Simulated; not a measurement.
# What other settings do to the phonons of Ca2Si (model cell, started as cuprite), part 2 of 2

Wanted: the effect of changed and faulty phonon settings on Ca2Si (model cell, started as cuprite).

DFT PBEsol, scalar-relativistic, plane waves, PAW.

So far. Step 2 (Modes at Γ): Before it was imposed, the acoustic sum rule was missed by 2.2e-5 eV/Å². Small misses are needed for a sound result but don't prove that mesh and cutoff are converged. The lowest optical mode is imaginary, 126.3i cm⁻¹, so the energy falls along it.

The structure was built from a prototype and need not be the compound's stable phase.

**4. Test: a typed displacement of 0.002 Å**

The change under test: a typed displacement of 0.002 Å. A short step drowns in force noise and a long one picks up anharmonic terms. Against the base run the input also has finite displacements, to which this key belongs, in place of linear response, in the unit cell.

Input file input.yaml:

```yaml
crystal:
  lattice:
    - [6.3617785281, 0.0, 0.0]
    - [0.0, 6.3617785281, 0.0]
    - [0.0, 0.0, 6.3617785281]
  atoms:
    - { symbol: Si, position: [0.0, 0.0, 0.0] }
    - { symbol: Si, position: [0.5, 0.5, 0.5] }
    - { symbol: Ca, position: [0.25, 0.25, 0.25] }
    - { symbol: Ca, position: [0.75, 0.75, 0.25] }
    - { symbol: Ca, position: [0.75, 0.25, 0.75] }
    - { symbol: Ca, position: [0.25, 0.75, 0.75] }
kpoints:
  mp_grid: { grid: [6, 6, 6] }
hamiltonian:
  xc: pbesol
scf:
  occupations: { method: methfessel_paxton, width: 0.15 }
output:
  eigenvalues: true
phonons:
  method: fd
  supercell: [1, 1, 1]
  amplitude: 0.002
```

The run is started by

```
> dft run input.yaml --threads 8 --pin off --max-ram 14336MiB --backend cpu --events-out ev --progress --plain --runs-dir out
```

Numbers of over 12 decimals in the logs are rounded to 6 here.

Log:

```text
[...]
Crystal: 6 atoms, lattice volume = 257.475 Å³
Basis set: ecut = 420 eV, 5041 PW (Γ), exchange–correlation on 90×90×90 points (8 copies of the dense FFT grid, shifted against one another)
Bands: 30, of which v1, the nominal top of the filled ones, is band 24 counted from 1 (23 counted from 0)
Symmetry: 48 space group operations
k-points: 20 of 216
[...]
SCF iter   1: F=—  HF=-8416.162215 eV  |F-HF|=—  |Δ(HF+E_count)|=         —  Δρ=2.29e-3  dr2=8.61e-3  ethr=1.77e-3  ⟨swp⟩=10.5  Hψ=3207  notcnv=0
[...]
SCF iter  10: F=-8416.164541 eV  HF=-8416.164541 eV  |F-HF|=1.82e-12  |Δ(HF+E_count)|=  1.82e-12  S|Δr|=    0.00e0  Δρ=2.49e-8  dr2=2.45e-12  ethr=1.00e-12  ⟨swp⟩=4.0  Hψ=1782  notcnv=0
SCF 1 converged in 10 iterations: F = -8416.164541 eV  dr2 = 2.45e-12
[...]
Symmetry: 4 space group operations
k-points: 52 of 216 (time reversal used)
[...]
iter 1 solved again at ethr=1.87e-8 eV; its pass at ethr=3.10e-3 eV (dr2=8.99e-6 eV) is discarded
[...]
SCF iter   8: F=-8416.164532 eV  HF=-8416.164532 eV  |F-HF|=0.00e0  |Δ(HF+E_count)|=    0.00e0  S|Δr|=    0.00e0  Δρ=1.96e-8  dr2=2.73e-12  ethr=1.00e-12  ⟨swp⟩=6.0  Hψ=6282  notcnv=0
SCF 2 converged in 8 iterations: F = -8416.164532 eV  dr2 = 2.73e-12
Symmetry: 2 space group operations
k-points: 68 of 216 (time reversal used)
[...]
SCF iter   7: F=-8416.164541 eV  HF=-8416.164541 eV  |F-HF|=1.82e-12  |Δ(HF+E_count)|=  7.28e-12  S|Δr|=    0.00e0  Δρ=1.58e-8  dr2=9.53e-13  ethr=1.00e-12  ⟨swp⟩=5.9  Hψ=8060  notcnv=0
SCF 3 converged in 7 iterations: F = -8416.164541 eV  dr2 = 9.53e-13
[...]
Symmetry: 6 space group operations
k-points: 32 of 216 (time reversal used)
[...]
SCF iter   8: F=-8416.164525 eV  HF=-8416.164525 eV  |F-HF|=0.00e0  |Δ(HF+E_count)|=    0.00e0  S|Δr|=    0.00e0  Δρ=6.29e-9  dr2=3.48e-13  ethr=1.00e-12  ⟨swp⟩=5.0  Hψ=3487  notcnv=0
SCF 4 converged in 8 iterations: F = -8416.164525 eV  dr2 = 3.48e-13
[...]
SCF iter   5: F=-8416.164525 eV  HF=-8416.164525 eV  |F-HF|=0.00e0  |Δ(HF+E_count)|=    0.00e0  S|Δr|=    0.00e0  Δρ=1.28e-8  dr2=8.53e-13  ethr=1.00e-12  ⟨swp⟩=5.9  Hψ=3585  notcnv=0
SCF 5 converged in 5 iterations: F = -8416.164525 eV  dr2 = 8.53e-13
SCF converged after 10 iterations
[...]
Free energy (F): -8416.164541 eV
[...]
Internal energy: -8416.164893 eV  (E = F + TS)
E sigma→0 (E₀):  -8416.164629 eV
Entropy (-TS):   0.000352 eV (0.059 meV/atom)
Fermi energy:    3.439541 eV
[...]
--- Band table (eV; the first three rows and the last of 20) ---
  k-point 0: bands = [... 20 lower, 1.6912, 2.2332, 3.6497, 3.6497, 3.6497, 4.0857, 4.0857, 4.4094, ... 2 higher]
  k-point 1: bands = [... 20 lower, 1.7801, 2.1566, 3.4089, 3.4089, 3.5772, 4.1000, 4.1173, 4.3792, ... 2 higher]
  k-point 2: bands = [... 20 lower, 2.0364, 2.0364, 2.9346, 2.9346, 3.6145, 4.0441, 4.1438, 4.3037, ... 2 higher]
  k-point 19: bands = [... 20 lower, 1.6227, 2.2407, 2.2407, 2.2407, 4.2076, 4.2076, 4.2076, 5.2986, ... 2 higher]
--- Phonons: 4 displaced members + reference (amplitude 0.002 Å, Σ member SCF iterations 28) ---
  symmetry images taken by strict's conditions (phonons.symmetry_images: auto; settled by no image being taken that strict refuses)
  ASR residual: 2.311e-4 → 0.000e0 eV/Å²; symmetrization residual: 7.909e-5 eV/Å²
  largest component of a force at the reference: 2.3e-18 eV/Å
  ASR residual per site (eV/Å²): 7.60e-5 7.60e-5 2.31e-4 2.31e-4 2.31e-4 2.31e-4
[...]
density of states and harmonic sums: on the 10×10×10 q-mesh, interpolated from the force constants of a 1×1×1 supercell (no non-analytic term)
  largest difference from the sums on the solved wave vectors: F 1.95e-1 eV, S 2.21e-4 and C_V 5.70e-5 eV/K
  zero-point energy: 0.130738 eV/cell   skipped modes (ω ≤ 0): 325, of them read as no rigid motion or as one in doubt: 322 (5.689e0 modes/cell left out, lowest -126.29 cm⁻¹)   left out of the sums: 3.16e-1 of the cell's modes: C_V's classical limit lies that fraction below 3 k_B per atom; for a crystal, a wire or a layer, F and S can be off by more, and a phonons.interpolated_qmesh denser along its periods is the remedy for the sampling
```

It took 15 s on 8 threads of Arm Neoverse V2, shared host; peak memory 0.89 GiB.

This step gave:

| Property | Result |
| --- | --- |
| sum-rule residual before enforcement | 2.31e-4 eV/Å² |

Patterns of degenerate modes are one choice out of their space. Modes at Γ, with each element's share of the kinetic energy (negative means imaginary):

```
mode  frequency (cm⁻¹)  symmetry  Si %  Ca %
   1            -126.3       T1u    31    69
   2            -126.3       T1u    31    69
   3            -126.3       T1u    31    69
   4               0.0  acoustic    26    74
   5               0.0  acoustic    26    74
   6               0.0  acoustic    26    74
   7              48.1       T2u     0   100
   8              48.1       T2u     0   100
   9              48.1       T2u     0   100
  10              83.4        Eu     0   100
  11              83.4        Eu     0   100
  12             228.6       T2g   100     0
  13             228.6       T2g   100     0
  14             228.6       T2g   100     0
  15             235.2       A2u     0   100
  16             317.9       T1u    43    57
  17             317.9       T1u    43    57
  18             317.9       T1u    43    57
```

With finite displacements and a typed displacement of 0.002 Å in place of linear response, the modes at Γ move by less than 0.1 cm⁻¹.

**5. Summary of results**

- highest optical mode at the zone centre (no LO-TO term), base: 318 cm⁻¹
- lowest optical zone-centre mode, base: -126 cm⁻¹
- highest optical mode at the zone centre (no LO-TO term), a typed displacement of 0.002 Å: 318 cm⁻¹
- lowest optical zone-centre mode, a typed displacement of 0.002 Å: -126 cm⁻¹

What this shows: With Fermi-Dirac smearing 1 eV the run was stopped at its time limit after 60 s, which says nothing on the setting. With finite displacements and a typed displacement of 0.002 Å in place of linear response, the modes at Γ move by less than 0.1 cm⁻¹. The base run itself has imaginary modes: it ran to its end, but the structure is not a minimum. With no gap, or one that is small against the smearing, the frequencies hang on the k mesh and the smearing, most of all near Kohn anomalies. The starting cell was built on a prototype and not taken from a measurement, so the phase need not exist. These are harmonic frequencies at zero temperature: anharmonic shifts, linewidths and thermal expansion are left out.

[Logs are printed without paths, hosts, clocks, repeated set-up lines and the standing remarks that a program may print on its own settings, such as how far it seeks lower states.]

[Hosts, paths, dates, database ids (printed as entryN), source tags and the programs' standing remarks are cut or masked in the printed files.]
